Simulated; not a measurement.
# puckered GeS 3 layers, AB: gap against applied field, fitted and tested on a withheld row

System: puckered GeS 3 layers, AB, 6 Ge and 6 S in the cell. Cell as run: a = 4.289, b = 3.702, c = 31.349 Å, angles 90.0, 90.0, 90.0°, 12 atoms. From the study “3-layer puckered GeS (AB) in a perpendicular field”.

Method: plane-wave DFT, PBE-D3(BJ), built-in PAW; response to a field along the normal, atoms held. The program's warnings: dispersion switch in reach and xc potential rough in thin density. Semilocal functionals give gaps that are too small, and excitons are not included. Spin-orbit coupling is left out.

The smaller of the gaps on the path and on the k-mesh, counted as 0 under 0.03 eV.

Computed values, one withheld:

```csv
applied field (V/Å),gap (eV)
-0.4,?
-0.3,1.2060
-0.2,1.2499
-0.1,1.2781
-0.05,1.2854
0,1.2879
0.05,1.2854
0.1,1.2781
0.2,1.2499
0.3,1.2060
0.4,1.1322
```

Q: Choose a law, fit it, and give the withheld gap (applied field = -0.4 V/Å).

**Law.** A field shifts band edges to first order where they sit on different layers and to second order through mixing, so the gap is fitted as a parabola in the field. In symbols, E_g = c0 + c1 F + c2 F², with gap in eV.

**Fit.** Least squares on 10 rows gives c0 = 1.28811, c1 = -0.0042358 and c2 = -0.944996.

```
applied field (V/Å)  computed      fit  computed − fit
               -0.3    1.2060  1.20433         0.00167
               -0.2    1.2499  1.25116        -0.00126
               -0.1    1.2781  1.27908        -0.00098
              -0.05    1.2854  1.28596        -0.00056
                  0    1.2879  1.28811        -0.00021
               0.05    1.2854  1.28554        -0.00014
                0.1    1.2781  1.27824        -0.00014
                0.2    1.2499  1.24946         0.00044
                0.3    1.2060  1.20179         0.00421
                0.4    1.1322  1.13522        -0.00302
```

The linear term is -0.00424 eV per V/Å and the quadratic one -0.945 eV per (V/Å)².

**Prediction.** At applied field = -0.4 V/Å the law predicts 1.13860 eV. The computed value is 1.1322 eV, 0.00640 below the prediction (0.6 % of it). The row lies beyond the fitted rows, so this is an extrapolation. The miss is 3.5 times the rms residual of the fit, 0.00181.

Measured cost of this study's runs, whether or not they are used above (PBE-D3(BJ), GeS, 12 atoms, k-mesh 10×12×1, cutoff 420 eV), all on 4 threads of Intel Xeon at 2.50GHz (Skylake/Cascade Lake), shared host:

| run | runs | wall time |
| --- | --- | --- |
| SCF, bands and DOS | 1 | 2.4 min |
| SCF and bands | 10 | 2.5 to 2.7 min each |

[Logs are printed without paths, hosts, clocks, repeated set-up lines and the standing remarks that a program may print on its own settings, such as how far it seeks lower states.]

[Hosts, paths, dates, database ids (printed as entryN), source tags and the programs' standing remarks are cut or masked in the printed files.]

[Maps of the electrostatic potential energy from the program leave out the sawtooth potential of an applied field or a dipole correction, so their vacuum need not be flat; planar profiles and work functions include it.]
